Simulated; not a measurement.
## A low-energy model for IrO2 (1T sheet): bands, U and J

How strongly is the local Coulomb interaction screened in IrO2 (1T sheet)?

Program: an electronic-structure code. Level of theory: non-magnetic PBE, then constrained RPA, plane waves, PAW. Results are calculated unless marked as measured.

**1. The structure**

The cell holds 3 atoms: 1 Ir and 2 O. Its edges and angles: a = 3.148 Å, b = 3.148 Å, c = 28.793 Å, α = 90.0°, β = 90.0°, γ = 120.0°. Vacuum lies along c.

The structure was relaxed with PBE. The structure was generated from a model, not taken from a measurement. The runs that relaxed it are not among those shown. The program's search for lower electronic states was switched off, so nothing shows that the state found is the lowest. Spin-orbit coupling is left out unless a step names it. The default PAW set here is soft_2. Its files were made with PBE. The Coulomb interaction is cut off across the vacuum.

**2. PBE bands and orbital weights**

This step: DFT, PBE, plane waves, PAW.

input.yaml reads:

```yaml
crystal:
  lattice:
    - [0.0, 2.22592547, 2.22592547]
    - [2.22592547, -2.22592547, 0.0]
    - [16.6235821, 16.6235821, -16.6235821]
  atoms:
    - { symbol: Ir, position: [0.0, 0.0, 0.3211981356] }
    - { symbol: O, position: [0.3333333333, 0.6666666667, 0.3521343322] }
    - { symbol: O, position: [0.6666666667, 0.3333333333, 0.2902619389] }
  periodic: [true, true, false]
kpoints:
  mp_grid: { grid: [12, 12, 1] }
  band_path:
    path:
      - [0.0, 0.0, 0.0]
      - [0.5, 0.0, 0.0]
      - [0.33333333, 0.33333333, 0.0]
      - [0.0, 0.0, 0.0]
    npoints: 10
hamiltonian:
  xc: pbe
scf:
  occupations: { method: gaussian, width: 0.08 }
  n_extra_bands: 19
  max_iter: 150
  lower_state_search: "off"
output:
  eigenvalues: true
  forces: true
  stress: true
  fatbands: true
  write_density: true
  write_potential: true
  elf: true
  volumetric_format: npy
```

Launch:

```bash
dft run input.yaml --threads 4 --pin off --max-ram 14745MiB --backend cpu --events-out ev --progress --plain --runs-dir out
```

Numbers of over 12 decimals in the logs are rounded to 6 here.

Log:

```text
scf.n_extra_bands = 19 over 15 filled bands (N_el = 29.0): the run solves 34 bands
Engine: dft, aarch64-unknown-linux-gnu
Pseudopotentials: kind: paw
Pseudopotential: Ir, paw, valence charge 17, recommended cutoff 420 eV (normal), Ir.paw
Pseudopotential: O, paw, valence charge 6, recommended cutoff 420 eV (normal), O.paw
Functional definition: PBE
  parameter kappa = 0.804
  parameter beta = 0.066725
  exchange = pbe_x(kappa = kappa, mu = beta*pi^2/3)
  correlation = pbe_c(beta = beta)
Crystal: 3 atoms, lattice volume = 247.097 Å³
Basis set: ecut = 420 eV, 4789 PW (Γ), exchange–correlation on 48×48×400 points (8 copies of the dense FFT grid, shifted against one another)
Bands: 34, of which v1, the nominal top of the filled ones, is band 15 counted from 1 (14 counted from 0)
Symmetry: 12 space group operations
Space group: P-3m1 (ITA 164), of the structure as read, at distance tolerance 6.3e-5 Å
k-points: 19 of 144
Non-local potential: Ir, projectors of the file, l = 0: 3, l = 1: 2, l = 2: 2, l = 3: 1
Non-local potential: O, projectors of the file, l = 0: 2, l = 1: 2, l = 2: 1
PAW form: soft (Blöchl's): semilocal exchange-correlation on the pseudo side does not see the compensation charge
PAW one-centre angular grid: Ir, 590 points (default); XC on 64 Gauss nodes
PAW one-centre angular grid: O, 110 points (default); XC on 64 Gauss nodes
Initial density: superposition of atomic densities (neutral atoms: chi_scale 0, normalization atom), corrected by the library's trained network
Initial wavefunctions: pseudopotential atomic-orbital guess
Functional: x = pbe(κ = 0.804, μ = 0.219515), c = pbe(β = 0.066725)
SCF iter   1: F=—  HF=-13066.900692 eV  |F-HF|=—  |Δ(HF+E_count)|=         —  Δρ=2.46e-3  dr2=9.85e-3  ethr=1.77e-3  ⟨swp⟩=10.4  Hψ=4506  notcnv=0  defer=164
preconditioner: auto → LDOS  [metal: Δε(μ)=0.048 eV  Ē_g=17.189 eV  σ=0.080 eV  W_gap=0.31  n_scr=16 (ndim 8)  ℏωp=10.8 eV  f_vac=0.837  D(μ)=3.72/eV (n_scr^D=14)  β→1.0]
SCF iter   2: F=—  HF=-13066.902013 eV  |F-HF|=—  |Δ(HF+E_count)|=   1.32e-3  Δρ=7.09e-4  dr2=4.82e-4  ethr=3.40e-5  ⟨swp⟩=3.4  Hψ=1419  notcnv=0  defer=263
SCF iter   3: F=—  HF=-13066.902344 eV  |F-HF|=—  |Δ(HF+E_count)|=   3.31e-4  Δρ=1.99e-4  dr2=7.33e-5  ethr=1.66e-6  ⟨swp⟩=3.9  Hψ=1057  notcnv=0  defer=263
SCF iter   4: F=—  HF=-13066.902160 eV  |F-HF|=—  |Δ(HF+E_count)|=   1.84e-4  Δρ=5.74e-5  dr2=5.01e-6  ethr=2.53e-7  ⟨swp⟩=2.9  Hψ=956  notcnv=0  defer=263
SCF iter   5: F=—  HF=-13066.902162 eV  |F-HF|=—  |Δ(HF+E_count)|=   2.14e-6  Δρ=1.16e-5  dr2=3.77e-7  ethr=1.73e-8  ⟨swp⟩=3.7  Hψ=926  notcnv=0  defer=263
iter 6 met the thresholds in force, and the SCF goes on: an eigenvalue changes by 12.58 meV, over its tolerance of 10.00 meV (output.eigenvalues, Limitations)
SCF iter   6: F=-13066.902163 eV  HF=-13066.902163 eV  |F-HF|=6.98e-8  |Δ(HF+E_count)|=   3.87e-7  Δρ=2.03e-6  dr2=1.68e-8  ethr=3.45e-10  ⟨swp⟩=39.5  Hψ=9944  notcnv=0
SCF iter   7: F=-13066.902163 eV  HF=-13066.902163 eV  |F-HF|=4.76e-8  |Δ(HF+E_count)|=   2.82e-8  Δρ=7.16e-7  dr2=1.05e-9  ethr=5.80e-11  ⟨swp⟩=16.0  Hψ=4931  notcnv=0
SCF 1 converged in 7 iterations: F = -13066.902163 eV  dr2 = 1.05e-9
  greatest PAW one-centre occupation: 1.000 electrons in one spin orbital (limit 2), on the Ir atom at site 0 (counted from 0), in its partial waves of l = 0
NSCF: frozen V_eff on 31 k-points
WARN: The output density's exchange-correlation potential varies sharply where the density is thin. Do not read a vacuum level from v_tot or v_xc, or from such a field of the output density. On a cell that repeats whose density bears no net charge and no dipole along the vacuum's axis use v_es (v_loc + v_h of the components); under efield.dipole_correction with no amplitude use v_es + v_field, which holds any externa [...]
SCF converged after 7 iterations
an eigenvalue changed by more than its tolerance at an iteration that met the thresholds in force, so the SCF went on 1 time: the last check found none over its tolerance
Free energy (F): -13066.902163 eV
Harris-Foulkes:  -13066.902163 eV  (|F-HF|=4.76e-8)
Internal energy: -13066.889673 eV  (E = F + TS)
E sigma→0 (E₀):  -13066.895918 eV
Entropy (-TS):   -0.012490 eV (-4.163 meV/atom)
Fermi energy:    -6.332391 eV
--- Per-component energies (eV) ---
  E_band       = -810.157606
  E_kinetic    = 968.472130
  E_local      = -58420.760629  (includes V_loc(G=0)·N_el)
  E_nonlocal   = 169.650009
  E_hartree    = 28629.127050
  E_xc         = -412.110220
  E_vxc        = -483.791734  (∫ρ·V_xc dr)
  E_paw        = -9538.645785  (= ΣΔE_a)
  E_vpaw       = -301.987662  (= ΣTr[D̂ρ^β])
  E_aug_tail   = 0.004938  (compensation charges beyond the density's cutoff)
  E_ewald      = 25537.372834
  E_smearing   = -0.012490  (= −TS)
  E_closure    = 0.000000  (closes the sum)
  Σ components = -13066.902163   (vs F -13066.902163, Δ=0.00e0)
--- Forces (eV/Å), atoms counted from 1 ---
  atom   1  Ir     0.00000000     0.00000000     0.00000000
  atom   2  O      0.00412800     0.00412800    -0.00412800
  atom   3  O     -0.00412800    -0.00412800     0.00412800
  max |Σ_I F_I| component: 8.67e-18 eV/Å
--- 2D stress c σ (N/m, compression-positive) ---
        0.027251      -0.013626       0.013626
       -0.013626       0.027251       0.013626
        0.013626       0.013626       0.027251
  P = ½ c Tr σ = 0.0409 N/m
--- Band table (eV; the first three rows and the last of 19) ---
  k-point 0: bands = [... 11 lower, -9.2524, -8.2539, -8.2539, -5.8354, -1.9314 (-1.9314°), -1.9314 (-1.9314°), -1.6633 (-1.6633°), -0.5277 (-0.5284°), ... 15 higher]
  k-point 1: bands = [... 11 lower, -9.2573, -7.9061, -7.8947, -5.8006, -2.2700, -2.0179, -1.4389 (-1.4389°), -0.3421 (-0.3430°), ... 15 higher]
  k-point 2: bands = [... 11 lower, -9.1239, -7.4638, -7.3948, -5.8319, -2.9470, -2.2222, -0.8044 (-0.8044°), 0.0892 (0.0882°), ... 15 higher]
  k-point 18: bands = [... 11 lower, -9.8824, -8.0475, -6.3762, -6.3762, -3.4128, -3.4128, 4.0592, 4.1752, ... 15 higher]
  ° read free of the cell's end (the report's vacuum.weakly_bound_levels)
```

Wall time 7.3 s (4 threads of Arm Neoverse V1, shared host); peak memory 0.61 GiB.

In the SCF lines HF is the Harris–Foulkes energy and dr2 the Hartree energy of the density residual, in eV; the loop may stop once dr2 is under the threshold and the program's other checks hold. Hψ counts applications of the Hamiltonian.

Electronic bands along the path, in eV, zero at the Fermi level:

| point | band 11 | band 12 | band 13 | band 14 | band 15 | band 16 | band 17 | band 18 |
| --- | --- | --- | --- | --- | --- | --- | --- | --- |
| Γ | -2.92 | -2.92 | -1.92 | -1.92 | 0.50 | 4.40 | 4.40 | 4.67 |
| halfway | -4.17 | -2.70 | -0.82 | -0.74 | 0.23 | 2.80 | 3.92 | 6.43 |
| M | -4.23 | -2.87 | -1.30 | -1.05 | -0.55 | 2.65 | 3.96 | 9.27 |
| halfway | -4.32 | -3.15 | -1.48 | -0.66 | -0.06 | 2.69 | 3.46 | 9.77 |
| K | -4.28 | -3.55 | -1.72 | -0.04 | -0.04 | 2.92 | 2.92 | 10.39 |
| halfway | -4.73 | -2.49 | -1.06 | -0.20 | -0.06 | 2.80 | 3.50 | 6.99 |
| Γ | -2.92 | -2.92 | -1.92 | -1.92 | 0.50 | 4.40 | 4.40 | 4.67 |

Of the projections kept (Ir 5d, O 2p), the largest for each band there; the rest of the weight can lie on other orbitals:

```csv
point,band 11,band 12,band 13,band 14,band 15,band 16,band 17,band 18
Γ,O 2p 0.99,O 2p 0.99,Ir 5d 0.99,Ir 5d 0.99,Ir 5d 0.52,Ir 5d 0.50,Ir 5d 0.50,O 2p 0.10
M,O 2p 0.97,O 2p 0.98,Ir 5d 0.95,Ir 5d 1.00,Ir 5d 0.65,Ir 5d 0.59,Ir 5d 0.52,-
K,O 2p 0.64,O 2p 0.98,Ir 5d 0.99,Ir 5d 0.65,Ir 5d 0.65,Ir 5d 0.58,Ir 5d 0.58,-
Γ,O 2p 0.99,O 2p 0.99,Ir 5d 0.99,Ir 5d 0.99,Ir 5d 0.52,Ir 5d 0.50,Ir 5d 0.50,O 2p 0.10
```

ELF in the ca plane at fractional y = 0.000, with atoms of Ir within 0.2 Å of it. It is the smooth field of the valence electrons, not physical close to the nuclei.

Values, 5 rows by 16 columns, each cell a mean:
```
0.00 0.00 0.00 0.00 0.00 0.00 0.05 0.32 0.61 0.36 0.06 0.00 0.00 0.00 0.00 0.00
0.00 0.00 0.00 0.00 0.00 0.00 0.08 0.27 0.25 0.27 0.10 0.01 0.00 0.00 0.00 0.00
0.00 0.00 0.00 0.00 0.00 0.01 0.15 0.41 0.16 0.40 0.19 0.01 0.00 0.00 0.00 0.00
0.00 0.00 0.00 0.00 0.00 0.00 0.06 0.22 0.38 0.24 0.07 0.00 0.00 0.00 0.00 0.00
0.00 0.00 0.00 0.00 0.00 0.00 0.05 0.39 0.58 0.44 0.07 0.00 0.00 0.00 0.00 0.00
```
Columns run along c (16.0 Å, from fractional 0.03 to 0.58 of the cell), rows up along a (3.1 Å). Atoms in or near the plane, at fractional coordinates: Ir at (0.32, 0.00).

Electrostatic potential energy in the ca plane at fractional y = 0.000, with atoms of Ir within 0.2 Å of it. With pseudopotentials it is smooth inside the atoms' cores, unlike the true potential.

Ten even steps from '0' (-53 eV) to '9' (0 eV), each cell a mean:
```
99999999999999999999720002799999999999999999
99999999999999999999862126899999999999999999
99999999999999999999987778999999999999999999
99999999999999999999988888999999999999999999
99999999999999999999988888999999999999999999
99999999999999999999975457899999999999999999
99999999999999999999840004899999999999999999
99999999999999999999710001799999999999999999
```
Columns run along c (16.0 Å, from fractional 0.03 to 0.58 of the cell; values clipped at the 3rd and 97th percentile), rows up along a (3.1 Å). Atoms in or near the plane, at fractional coordinates: Ir at (0.32, 0.00).

**3. Constrained RPA: Ir t2g, bands v3 to v1, 6×6×1 mesh, medium accuracy**

Constrained RPA screens the interaction with every transition except those inside the target bands, which a later many-body model would treat itself.

This step: constrained RPA on PBE, plane waves, PAW.

input.yaml, the sections that differ from step 2:

```yaml
kpoints:
  mp_grid: { grid: [12, 12, 1] }
output:
  crpa:
    kmesh: [6, 6, 1]
    target_bands: [v3, v1]
    projections: [{ species: Ir, l: d, shell: 5, orbitals: [dxz, dyz, dxy] }]
  local_orbitals:
    kmesh: [12, 12, 1]
    orbitals: [{ species: Ir, l: d, shell: 5, orbitals: [dxz, dyz, dxy] }]
    window: { bands: [v3, v1] }
    seedname: lo
# crystal, hamiltonian, scf: as in step 2
```

Log:

```text
[...]
Crystal: 3 atoms, lattice volume = 247.097 Å³
Basis set: ecut = 420 eV, 4789 PW (Γ)
Bands: 34, of which v1, the nominal top of the filled ones, is band 15 counted from 1 (14 counted from 0)
Symmetry: 12 space group operations
[...]
k-points: 19 of 144
[...]
SCF iter   1: F=—  HF=-13066.900538 eV  |F-HF|=—  |Δ(HF+E_count)|=         —  Δρ=2.46e-3  dr2=9.85e-3  ethr=1.77e-3  ⟨swp⟩=10.4  Hψ=4506  notcnv=0  defer=164
[...]
SCF iter   6: F=-13066.902212 eV  HF=-13066.902212 eV  |F-HF|=6.06e-9  |Δ(HF+E_count)|=   2.49e-7  Δρ=2.05e-6  dr2=1.72e-8  ethr=3.45e-10  ⟨swp⟩=27.4  Hψ=7258  notcnv=0
SCF 1 converged in 6 iterations: F = -13066.902212 eV  dr2 = 1.72e-8
[...]
NSCF: frozen V_eff on 22 k-points
[...]
cRPA screening: q 1/36
cRPA screening: q 2/36
cRPA screening: q 8/36 (q-point 3)
cRPA screening: q 14/36 (q-point 4)
cRPA screening: q 17/36 (q-point 8)
cRPA screening: q 23/36 (q-point 9)
cRPA screening: q 35/36 (q-point 15)
SCF converged after 6 iterations
Free energy (F): -13066.902212 eV
[...]
Internal energy: -13066.889723 eV  (E = F + TS)
E sigma→0 (E₀):  -13066.895968 eV
Entropy (-TS):   -0.012489 eV (-4.163 meV/atom)
Fermi energy:    -6.331986 eV
[...]
--- Band table (eV; the first three rows and the last of 19) ---
  k-point 0: bands = [... 11 lower, -9.2520, -8.2535, -8.2535, -5.8350, -1.9310, -1.9310, -1.6618, -0.5280, ... 15 higher]
  k-point 1: bands = [... 11 lower, -9.2570, -7.9057, -7.8943, -5.8002, -2.2695, -2.0175, -1.4374, -0.3430, ... 15 higher]
  k-point 2: bands = [... 11 lower, -9.1235, -7.4634, -7.3944, -5.8315, -2.9466, -2.2217, -0.8028, 0.0882, ... 15 higher]
  k-point 18: bands = [... 11 lower, -9.8820, -8.0471, -6.3758, -6.3758, -3.4124, -3.4124, 4.0603, 4.1759, ... 15 higher]
  the weakly bound empty levels are not read free of the cell's end (no_gap_told)
--- cRPA (band scheme, projected local orbitals): target bands 13..15 (1-based), 3 Wannier function(s), 6×6×1 mesh, 30 bands' worth read of 35 solved, ecut_chi 136.0 eV, v(q+G=0) probe_charge, pair densities all_electron ---
  χ-basis size per q: N_G = 817..927
  window electrons = 5.0000, filled by tetrahedron_uncorrected; constrained ε̄⁻¹(q = 0, 0) head = 0.691319; min gauge Gram eig = 0.4617
  Kanamori averages over each shell's own Wannier functions (sites counted from 0, functions from 1):
    Site 0, 5D, 3 of 5 d orbitals (Wannier functions 1, 2, 3; wannier90's mr 2, 3, 5):
      screened: U = 3.7653 eV, U' = 3.1180 eV, J = 0.2851 eV
      screened, to within: U = 1.3e-2 eV, U' = 1.3e-2 eV, J = 7.3e-4 eV
      bare: V = 11.5975 eV, V' = 10.6357 eV, J = 0.4162 eV
  Hermiticity witness max|P − P†| over intra, direct and exchange elements: 6.22e-15 eV (screened), 2.77e-17 eV (bare)
  Reality witness max|Im| over intra, direct and exchange elements: 1.04e-16 eV (screened), 1.59e-17 eV (bare)
```

It took 57 s on 4 threads; peak memory 1.4 GiB.

Numbers from this step:

```
U                                                 : 3.765 eV
U prime (inter-orbital)                           : 3.118 eV
J                                                 : 0.2851 eV
bare V                                            : 11.60 eV
bare J                                            : 0.4162 eV
stated bound on U                                 : 0.01261 eV
U over bare V                                     : 0.3247
electrons in the window                           : 5.000
head of the constrained inverse dielectric matrix : 0.6913
least eigenvalue of the projection's overlap      : 0.4617
target functions                                  : 3
bands in the sums                                 : 30
r.m.s. miss of the model bands                    : 0.002889 eV
width of the target bands                         : 2.461 eV
weight of the projected orbitals in the window    : 0.7529
```

On the Ir t2g shell, screening brings the on-site interaction from 11.6 eV down to U = 3.77 eV.

Kanamori averages over each shell's functions. Crpa shells, by row:

```
site  element  shell  orbitals  U (eV)  U' (eV)  J (eV)  bare V (eV)  bare V' (eV)  bare J (eV)  bound on U (eV)
   1       Ir     5D         3   3.765    3.118  0.2851         11.6         10.64       0.4162          0.01261
```

Density-density elements U_iijj, eV. U matrix, by row:

```csv
orbital,Ir1 dxz,Ir1 dyz,Ir1 dxy
Ir1 dxz,3.765,3.118,3.118
Ir1 dyz,3.118,3.765,3.118
Ir1 dxy,3.118,3.118,3.765
```

Exchange elements U_ijji, eV. J matrix, by row:

| orbital | Ir1 dxz | Ir1 dyz | Ir1 dxy |
| --- | --- | --- | --- |
| Ir1 dxz | - | 0.285 | 0.285 |
| Ir1 dyz | 0.285 | - | 0.285 |
| Ir1 dxy | 0.285 | 0.285 | - |

Projected local orbitals of the target window. Electronic bands along the path, in eV, zero at the Fermi level; # counts the bands kept:

```csv
point,#1,#2,#3
Γ,-1.92,-1.92,0.50
halfway,-0.82,-0.74,0.23
M,-1.30,-1.05,-0.55
halfway,-1.48,-0.66,-0.06
K,-1.72,-0.04,-0.04
halfway,-1.06,-0.20,-0.06
Γ,-1.92,-1.92,0.50
```

The same for Kohn-Sham, solved directly:

```csv
point,#1,#2,#3
Γ,-1.92,-1.92,0.50
M,-1.30,-1.05,-0.55
K,-1.72,-0.04,-0.04
Γ,-1.92,-1.92,0.50
```

The first set of electronic bands as a text plot (rows in eV):

```
    0.5 |*******                                         ********
    0.4 |       **
    0.3 |                                             ***
    0.2 |         **                         *****
    0.1 |                           *****  **
    0.0 |           **             *     **       ****
   -0.1 |                               *
   -0.2 |                         *   **   **       **
   -0.3 |                       **
   -0.4 |             **       *     *            **
   -0.5 |               *******     *        **       ***
   -0.6 |             **           *
   -0.7 |         ******          *            ***
   -0.8 |         **    **      **                       **
   -0.9 |       **             *                  **
   -1.0 |                 *****                     **
   -1.2 |     **          **                   ***    ***
   -1.3 |     **            **                           ****
   -1.4 |                     ****
   -1.5 |   **                    **         **            **
   -1.6 |                           **
   -1.7 |                             *******                ***
   -1.8 | **                                                 ***
   -1.9 |*                                                      *
         Γ                   M           K                      Γ
```

Onsite levels, by row:

| orbital | level less Fermi level (eV) |
| --- | --- |
| Ir1 dxz | -0.6265 |
| Ir1 dyz | -0.6265 |
| Ir1 dxy | -0.6265 |

Largest distinct elements between sites. Hoppings, by row:

```
   from       to     cell  distance (Å)   t (eV)
Ir1 dxy  Ir1 dxz    1 0 0         3.148  -0.1935
Ir1 dxy  Ir1 dxy   0 -2 0         6.296  -0.1574
Ir1 dxz  Ir1 dxy   0 -1 0         3.148  -0.1011
Ir1 dxy  Ir1 dxy   0 -1 0         3.148   0.0827
Ir1 dxy  Ir1 dyz   -1 1 0         5.452   0.0711
Ir1 dyz  Ir1 dyz  -1 -1 0         3.148  -0.0231
Ir1 dxy  Ir1 dxy   -1 1 0         5.452  -0.0175
Ir1 dxy  Ir1 dxy    2 1 0         5.452  -0.0168
Ir1 dxz  Ir1 dxy   -1 2 0         8.329  -0.0121
Ir1 dxy  Ir1 dxz  -2 -2 0         6.296  -0.0117
Ir1 dyz  Ir1 dyz    4 0 0         12.59   -0.007
Ir1 dyz  Ir1 dxz   0 -2 0         6.296   0.0062
```

[end of part 1 of 3]

[Paths, hosts, dates, memory and timing lines, banners, echoed tables and standing remarks are left out of the program output.]

[Logs are printed without paths, hosts, clocks, repeated set-up lines and the standing remarks that a program may print on its own settings, such as how far it seeks lower states.]

[Runs of the session that timed out or met a known fault of the program may be left out.]

[Hosts, paths, dates, database ids (printed as entryN), source tags and the programs' standing remarks are cut or masked in the printed files.]
